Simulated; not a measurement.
# Simulated STM of Fe(310)

Wanted: filled- and empty-state images of Fe(310).

Calculated with an electronic-structure code; plane-wave DFT, PBE, built-in PAW, in the first sound run; inputs show where later runs differ.

Report form: the programs' logs are mostly left out.

### Step 1. The starting structure

The cell holds 10 atoms: 10 Fe. Its edges and angles: a = 2.870 Å, b = 4.759 Å, c = 25.168 Å, α = 90.0°, β = 90.0°, γ = 107.5°. Vacuum lies along c.

### Step 2. Relaxing the slab

The structure is relaxed first, because levels and dipoles at a surface follow the positions of the outer atoms.

input.yaml reads:

```yaml
crystal:
  lattice:
    - [2.87, 0.0, 0.0]
    - [-1.435, 4.53786844, 0.0]
    - [0.0, 0.0, 25.1681631962]
  atoms:
    - { symbol: Fe, position: [0.9, 0.8, 0.3377282614], spin: 2.5 }
    - { symbol: Fe, position: [0.2, 0.4, 0.3737886478], spin: 2.5 }
    - { symbol: Fe, position: [0.5, 0.0, 0.4098490341], spin: 2.5 }
    - { symbol: Fe, position: [0.8, 0.6, 0.4459094205], spin: 2.5 }
    - { symbol: Fe, position: [0.1, 0.2, 0.4819698068], spin: 2.5 }
    - { symbol: Fe, position: [0.4, 0.8, 0.5180301932], spin: 2.5 }
    - { symbol: Fe, position: [0.7, 0.4, 0.5540905795], spin: 2.5 }
    - { symbol: Fe, position: [0.0, 0.0, 0.5901509659], spin: 2.5 }
    - { symbol: Fe, position: [0.3, 0.6, 0.6262113522], spin: 2.5 }
    - { symbol: Fe, position: [0.6, 0.2, 0.6622717386], spin: 2.5 }
magnetization:
  spin_polarized: true
kpoints:
  mp_grid: { grid: [10, 6, 1] }
hamiltonian:
  xc: pbe
scf:
  occupations: { method: fermi_dirac, width: 0.1 }
  convergence: { dr2_threshold: 1.0e-08 }
efield:
  axis: 3
  dipole_correction: true
  ramp_position: 0.97
  ramp_width: 0.06
relax:
  f_tol: 0.015
  max_steps: 90
  constraints: [{ sites: [0, 1, 2] }]
output:
  write_potential: true
  write_density: true
  volumetric_format: npy
```

The run is started by

```
> dft run input.yaml --threads 4 --pin off --max-ram 6144MiB --backend cpu --events-out ev --progress --plain --runs-dir out
```

Run time: 3.1 min. Hardware: 4 threads of Intel Xeon 6975P-C (Granite Rapids), shared host; peak memory 2.2 GiB.

Relaxation path:

```csv
step,energy less that of the first step (eV),largest force component (eV/Å)
1,0.0000,0.6974
2,-0.0501,0.3459
3,-0.0674,0.0348
4,-0.0678,0.0095
```

The atoms that moved most (Å):

```csv
atom,dx,dy,dz,length
Fe10,0.001,-0.058,-0.210,0.218
Fe8,0.001,0.000,-0.099,0.099
Fe6,0.001,0.011,-0.071,0.072
Fe7,0.001,0.021,-0.066,0.069
Fe9,0.001,0.006,-0.069,0.069
Fe5,0.001,0.004,-0.029,0.029
Fe4,0.000,-0.001,-0.028,0.029
```

This step gave:

* energy at zero smearing: -44800.5897 eV
* total moment: 25.11 μB
* work function, upper face: 4.023 eV
* work function, lower face: 3.942 eV
* dipole along the normal: -0.005781 e·Å
* step between the vacuum levels: 0.08035 eV

Site moment by atom:

```csv
atom,site moment (μB)
Fe1,2.94
Fe2,2.66
Fe3,2.34
Fe4,2.36
Fe5,2.27
Fe6,2.26
Fe7,2.41
Fe8,2.26
Fe9,2.68
Fe10,2.84
```

The relaxation took 4 steps and lowered the energy by 0.068 eV; the largest force on the free atoms ends at 0.0095 eV/Å.

The work function of the upper face is 4.02 eV.

### Step 3. Band densities for the images

This step: plane-wave DFT, PBE, built-in PAW; Tersoff-Hamann images.

In the Tersoff-Hamann model the current follows the density of the states between the Fermi level and the bias, at the tip's place. That density is a faint tail, so the mesh is dense, empty bands are added and converged tightly, and narrow windows give the spectrum.

input.yaml reads:

```yaml
crystal:
  lattice:
    - [2.87, 0.0, 0.0]
    - [-1.435, 4.53786844, 0.0]
    - [0.0, 0.0, 25.1681631962]
  atoms:
    - { symbol: Fe, position: [0.9, 0.8, 0.3377282614], spin: 2.5 }
    - { symbol: Fe, position: [0.2, 0.4, 0.3737886478], spin: 2.5 }
    - { symbol: Fe, position: [0.5, 0.0, 0.4098490341], spin: 2.5 }
    - { symbol: Fe, position: [0.8000627822, 0.5998371183, 0.4447771947], spin: 2.5 }
    - { symbol: Fe, position: [0.1005960119, 0.2007799001, 0.4808312484], spin: 2.5 }
    - { symbol: Fe, position: [0.4014271083, 0.8024073419, 0.5152016549], spin: 2.5 }
    - { symbol: Fe, position: [0.7025926788, 0.4046338918, 0.5514610144], spin: 2.5 }
    - { symbol: Fe, position: [0.0003933043, -5.6985e-06, 0.5862197129], spin: 2.5 }
    - { symbol: Fe, position: [0.3011952805, 0.6013936292, 0.6234879303], spin: 2.5 }
    - { symbol: Fe, position: [0.5940230504, 0.187141742, 0.6539329183], spin: 2.5 }
magnetization:
  spin_polarized: true
kpoints:
  mp_grid: { grid: [22, 14, 1] }
hamiltonian:
  xc: pbe
scf:
  occupations: { method: fermi_dirac, width: 0.05 }
  convergence: { dr2_threshold: 1.0e-09 }
  n_extra_bands: 22
efield:
  axis: 3
  dipole_correction: true
  ramp_position: 0.97
  ramp_width: 0.06
output:
  band_densities:
    - { e_range: [-0.2, 0] }
    - { e_range: [-0.7, 0] }
    - { e_range: [-1.5, 0] }
    - { e_range: [0, 0.2] }
    - { e_range: [0, 0.7] }
    - { e_range: [0, 1.5] }
    - { e_range: [-2.0, -1.8] }
    - { e_range: [-1.8, -1.6] }
    - { e_range: [-1.6, -1.4] }
    - { e_range: [-1.4, -1.2] }
    - { e_range: [-1.2, -1.0] }
    - { e_range: [-1.0, -0.8] }
    - { e_range: [-0.8, -0.6] }
    - { e_range: [-0.6, -0.4] }
    - { e_range: [-0.4, -0.2] }
    - { e_range: [0.2, 0.4] }
    - { e_range: [0.4, 0.6] }
    - { e_range: [0.6, 0.8] }
    - { e_range: [0.8, 1.0] }
    - { e_range: [1.0, 1.2] }
    - { e_range: [1.2, 1.4] }
    - { e_range: [1.4, 1.6] }
    - { e_range: [1.6, 1.8] }
    - { e_range: [1.8, 2.0] }
  band_residual_tolerance: 0.0001
  dos: { projected: true, e_range: [-5, 4] }
  write_potential: true
  write_density: true
  volumetric_format: npy
```

Elapsed: 8.5 min, on 4 threads; peak memory 5.2 GiB; 32 min of CPU time.

This step gave:

```yaml
energy_at_zero_smearing: -44800.5876 eV
total_moment: 25.40 μB
work_function_upper_face: 4.008 eV
work_function_lower_face: 3.927 eV
dipole_along_the_normal: -0.005778 e·Å
decay_constant_at_minus_0p2_v: 1.059 Å⁻¹
decay_constant_at_minus_0p7_v: 1.105 Å⁻¹
decay_constant_at_minus_1p5_v: 1.143 Å⁻¹
decay_constant_at_plus_0p2_v: 1.056 Å⁻¹
decay_constant_at_plus_0p7_v: 1.001 Å⁻¹
decay_constant_at_plus_1p5_v: 0.9499 Å⁻¹
step_between_the_vacuum_levels: 0.08029 eV
```

Tip height over the top atom over a1 and a2. Constant current at the density 2.285e-04 e/Å^3, sample bias +0.2 V, tip polarisation 0.4 along the up spin.

Ten even steps from '0' (2.34 Å) to '9' (2.61 Å):
```
33333344444444333333
11112222222222211111
00011111111111000000
00001111111100000000
01111111111111000000
22222222222222111112
33444444443333333333
55555555555555555555
77777777777777777777
88888888888888888888
99999999999999999999
99999999999999999999
99999999999999999999
88888888899999988888
66677777777777777776
55555555666665555555
```
Columns: a1 from 0 to 0.95; rows upwards: a2 from 0 to 0.938.

Tip height over the top atom over a1 and a2. Constant current at the density 5.797e-04 e/Å^3, sample bias -0.7 V, tip polarisation 0.4 along the up spin.

Ten even steps from '_' (2.25 Å) to '@' (2.66 Å):
```
----================================----
::::::::::::::::::::::::::::::::::::::::
________..................______________
________________________________________
________________________________________
......::::::::::::::::..................
----------------------------------------
++++++++++++++++++++++++++++++++++++++++
########################################
%%%%%%%%%%%%%%%%%%%%%%%%%%%%%%%%%%%%%%%%
@@@@@@@@@@@@@@@@@@@@@@@@@@@@@@@@@@@@@@@@
@@@@@@@@@@@@@@@@@@@@@@@@@@@@@@@@@@@@@@@@
@@@@@@@@@@@@@@@@@@@@@@@@@@@@@@@@@@@@@@@@
@@%%@@@@@@@@@@@@@@@@@@@@@@@@@@@@@@@@@@@@
########################################
++++**********************************++
```
Columns: a1 from 0 to 0.95; rows upwards: a2 from 0 to 0.938.

Tip height over the top atom over a1 and a2. Constant current at the density 2.234e-05 e/Å^3, sample bias -0.7 V.

Values in Å, 12 rows by 16 columns, each cell a mean:
```
3.96 3.96 3.96 3.96 3.96 3.96 3.96 3.95 3.95 3.96 3.96 3.96 3.96 3.96 3.96 3.96
3.94 3.94 3.94 3.94 3.93 3.93 3.93 3.93 3.93 3.93 3.93 3.94 3.94 3.94 3.94 3.94
3.93 3.93 3.93 3.93 3.93 3.93 3.93 3.93 3.93 3.93 3.93 3.93 3.93 3.93 3.93 3.93
3.94 3.94 3.94 3.94 3.94 3.94 3.94 3.94 3.94 3.94 3.94 3.94 3.94 3.94 3.94 3.94
3.97 3.97 3.97 3.97 3.97 3.97 3.97 3.97 3.97 3.97 3.97 3.97 3.97 3.97 3.97 3.97
4.00 4.00 4.00 4.01 4.01 4.01 4.00 4.00 4.00 4.00 4.00 4.00 4.00 4.00 4.00 4.00
4.04 4.04 4.04 4.04 4.04 4.04 4.04 4.04 4.03 4.03 4.03 4.03 4.03 4.03 4.03 4.03
4.06 4.06 4.06 4.06 4.06 4.06 4.06 4.05 4.05 4.05 4.05 4.05 4.05 4.05 4.05 4.05
4.07 4.07 4.07 4.07 4.07 4.06 4.06 4.06 4.05 4.05 4.05 4.05 4.05 4.06 4.06 4.06
4.06 4.06 4.06 4.05 4.05 4.05 4.05 4.05 4.04 4.04 4.04 4.04 4.05 4.05 4.05 4.05
4.03 4.03 4.03 4.03 4.03 4.03 4.02 4.02 4.02 4.02 4.02 4.02 4.02 4.03 4.03 4.03
4.00 4.00 4.00 4.00 4.00 3.99 3.99 3.99 3.99 3.99 3.99 3.99 4.00 4.00 4.00 4.00
```
Columns: a1 from 0 to 0.95; rows upwards: a2 from 0 to 0.938.

Tip height over the top atom over a1 and a2. Constant current at the density 1.058e-03 e/Å^3, sample bias -1.5 V, tip polarisation 0.4 along the up spin.

Ten even steps from '0' (2.21 Å) to '9' (2.69 Å):
```
33344445555544444333
22222233333322222211
00011111111111100000
00000000000000000000
00000001000000000000
11111111111111111111
33333333333333333333
54444444445555555555
66666666666666666666
77777777788888888887
88888888899999999998
99889999999999999999
88888999999999999999
88888889999999998888
77777778888888877777
55556666666666666555
```
Columns: a1 from 0 to 0.95; rows upwards: a2 from 0 to 0.938.

Density over a1 and a2. Constant height 4 Å over the top atom, sample bias -1.5 V.

Values in units of 1e-5 e/Å³, 12 rows by 16 columns, each cell a mean:
```
3.1 3.1 3.0 3.0 3.0 3.0 3.0 3.0 3.0 3.0 3.0 3.0 3.0 3.0 3.1 3.1
2.9 2.9 2.9 2.9 2.9 2.9 2.9 2.9 2.9 2.9 2.9 2.9 2.9 2.9 2.9 2.9
2.8 2.8 2.8 2.8 2.8 2.8 2.8 2.8 2.8 2.8 2.8 2.8 2.8 2.8 2.8 2.8
2.9 2.9 2.9 2.9 2.9 2.9 2.9 2.9 2.9 2.9 2.9 2.9 2.9 2.9 2.9 2.9
3.0 3.1 3.1 3.1 3.1 3.1 3.1 3.1 3.1 3.0 3.0 3.0 3.0 3.0 3.0 3.0
3.3 3.3 3.3 3.3 3.3 3.3 3.3 3.3 3.3 3.3 3.3 3.3 3.3 3.3 3.3 3.3
3.6 3.6 3.6 3.6 3.6 3.6 3.6 3.6 3.6 3.6 3.6 3.6 3.6 3.6 3.6 3.6
3.8 3.8 3.9 3.9 3.9 3.8 3.8 3.8 3.8 3.8 3.8 3.8 3.8 3.8 3.8 3.8
3.9 3.9 3.9 3.9 3.9 3.9 3.9 3.9 3.9 3.9 3.9 3.9 3.9 3.9 3.9 3.9
3.9 3.9 3.9 3.9 3.8 3.8 3.8 3.8 3.8 3.8 3.8 3.8 3.8 3.8 3.8 3.9
3.6 3.6 3.6 3.6 3.6 3.6 3.6 3.6 3.6 3.6 3.6 3.6 3.6 3.6 3.6 3.6
3.4 3.4 3.4 3.4 3.4 3.4 3.4 3.4 3.4 3.4 3.4 3.4 3.4 3.4 3.4 3.4
```
Columns: a1 from 0 to 0.95; rows upwards: a2 from 0 to 0.938.

The local density of states 4 A over the top atom by energy, zero at the Fermi level; values in e/(Å³ eV):

```csv
energy (eV),mean over the cell,over Fe (atom 10)
-1.90,1.3e-5,1.5e-5
-1.70,1.9e-5,2.4e-5
-1.50,2.0e-5,2.7e-5
-1.30,1.4e-5,1.8e-5
-1.10,1.0e-5,1.4e-5
-0.90,1.0e-5,1.2e-5
-0.70,2.1e-5,2.3e-5
-0.50,3.4e-5,4.1e-5
-0.30,2.4e-5,2.7e-5
-0.10,4.2e-5,4.3e-5
0.10,5.8e-5,5.8e-5
0.30,9.6e-5,1.0e-4
0.50,8.1e-5,8.8e-5
0.70,1.0e-4,1.2e-4
0.90,1.4e-4,1.8e-4
1.10,2.2e-4,3.1e-4
1.30,2.1e-4,3.0e-4
1.50,1.3e-4,1.9e-4
1.70,1.6e-4,2.3e-4
1.90,9.4e-5,1.2e-4
```

Table of spin polarisation of the vacuum states at 4 A by energy, zero at the Fermi level:

```csv
energy (eV),mean over the cell,over Fe (atom 10)
-1.90,0.693,0.692
-1.70,0.807,0.856
-1.50,0.817,0.889
-1.30,0.547,0.718
-1.10,0.540,0.704
-0.90,0.0804,0.321
-0.70,0.184,0.416
-0.50,0.452,0.583
-0.30,-0.0303,0.168
-0.10,-0.139,0.0212
0.10,-0.235,-0.0153
0.30,-0.647,-0.559
0.50,-0.525,-0.452
0.70,0.335,0.388
0.90,0.0278,0.0165
1.10,-0.124,-0.177
1.30,-0.0678,-0.0898
1.50,-0.277,-0.319
1.70,0.194,0.139
1.90,-0.124,-0.126
```

States from 0 to 0.2 eV. The planar mean of the window's density by height over the top atom:

```csv
height over the top atom (Å),planar mean of the window's density (e/Å³)
1.50,0.00157
1.75,0.00102
2.00,6.4e-4
2.25,4.0e-4
2.50,2.5e-4
2.75,1.5e-4
3.00,9.2e-5
3.25,5.5e-5
3.50,3.3e-5
3.75,2.0e-5
4.00,1.2e-5
4.25,6.8e-6
4.50,4.0e-6
4.75,2.3e-6
5.00,1.4e-6
5.25,7.9e-7
5.50,4.6e-7
5.75,2.6e-7
6.00,1.5e-7
6.25,8.9e-8
6.50,5.1e-8
6.75,3.0e-8
7.00,1.7e-8
```

Projected DOS per atom over height of the atomic layer and energy from the Fermi level. Layers: Fe Fe Fe Fe Fe Fe Fe Fe Fe Fe from below.

Ten even steps from '_' (0.16 states/eV) to '@' (3.43 states/eV), each cell a mean:
```
____________________
____________________
____________________
__::::::::::::::::..
::==++++++++++++==--
====================
++--::::::::::::--==
--::............::--
--....____..____::--
::::::::::--::::::::
====================
==++##%%%%%%##%%++==
**%%@@@@%%@@@@@@##**
++**==------====##**
++==--::::::::::==++
**==--========--==++
**==--======----==++
++================++
::::::::....::::::::
::::::::::::::::::::
__....::::::::......
__________..________
```
Columns: height of the atomic layer (Å) from 8.5 to 16.5 (not evenly spaced); rows upwards: energy from the Fermi level (eV) from -4.97 to 3.71.

Site moment by atom:

```csv
atom,site moment (μB)
Fe1,2.95
Fe2,2.68
Fe3,2.38
Fe4,2.39
Fe5,2.31
Fe6,2.28
Fe7,2.45
Fe8,2.29
Fe9,2.71
Fe10,2.86
```

Spin density in the ca plane at fractional y = 0.000, with atoms of Fe within 0.2 Å of it.

Values in e/Å³, 5 rows by 16 columns, each cell a mean:
```
0.0 0.0 0.1 0.0 0.0 0.0 0.0 0.0 0.1 1.7 0.1 0.0 0.0 0.0 0.0 0.0
0.0 0.0 0.0 0.0 0.6 0.7 0.0 0.0 0.0 0.1 0.0 0.1 0.0 0.0 0.0 0.0
0.0 0.0 0.0 0.0 1.7 2.0 0.0 0.1 0.0 0.0 0.0 0.1 0.0 0.0 0.0 0.0
0.0 0.0 0.0 0.0 0.3 0.3 0.0 0.0 0.0 0.3 0.0 0.0 0.0 0.0 0.0 0.0
0.0 0.0 0.1 0.1 0.0 0.0 0.1 0.0 0.2 2.8 0.1 0.0 0.0 0.0 0.0 0.0
```
Columns run along c (16.0 Å, from fractional 0.22 to 0.85 of the cell), rows up along a (2.9 Å). Atoms in or near the plane, at fractional coordinates: Fe at (0.41, 0.50), Fe at (0.59, 0.00).

Band density in the ca plane at fractional y = 0.000, with atoms of Fe within 0.2 Å of it.

Values in Å⁻³, 5 rows by 16 columns, each cell a mean:
```
0.00 0.00 0.00 0.01 0.00 0.00 0.01 0.01 0.01 0.14 0.01 0.00 0.00 0.00 0.00 0.00
0.00 0.00 0.00 0.00 0.06 0.06 0.00 0.01 0.00 0.00 0.01 0.01 0.00 0.00 0.00 0.00
0.00 0.00 0.00 0.00 0.14 0.17 0.00 0.01 0.00 0.00 0.00 0.01 0.00 0.00 0.00 0.00
0.00 0.00 0.00 0.01 0.02 0.02 0.00 0.01 0.00 0.01 0.01 0.00 0.00 0.00 0.00 0.00
0.00 0.00 0.00 0.01 0.00 0.00 0.00 0.01 0.01 0.24 0.01 0.00 0.00 0.00 0.00 0.00
```
Columns run along c (16.0 Å, from fractional 0.22 to 0.85 of the cell), rows up along a (2.9 Å). Atoms in or near the plane, at fractional coordinates: Fe at (0.41, 0.50), Fe at (0.59, 0.00).

(Part 1 of 2 ends here.)

[Logs are printed without paths, hosts, clocks, repeated set-up lines and the standing remarks that a program may print on its own settings, such as how far it seeks lower states.]

[Hosts, paths, dates, database ids (printed as entryN), source tags and the programs' standing remarks are cut or masked in the printed files.]
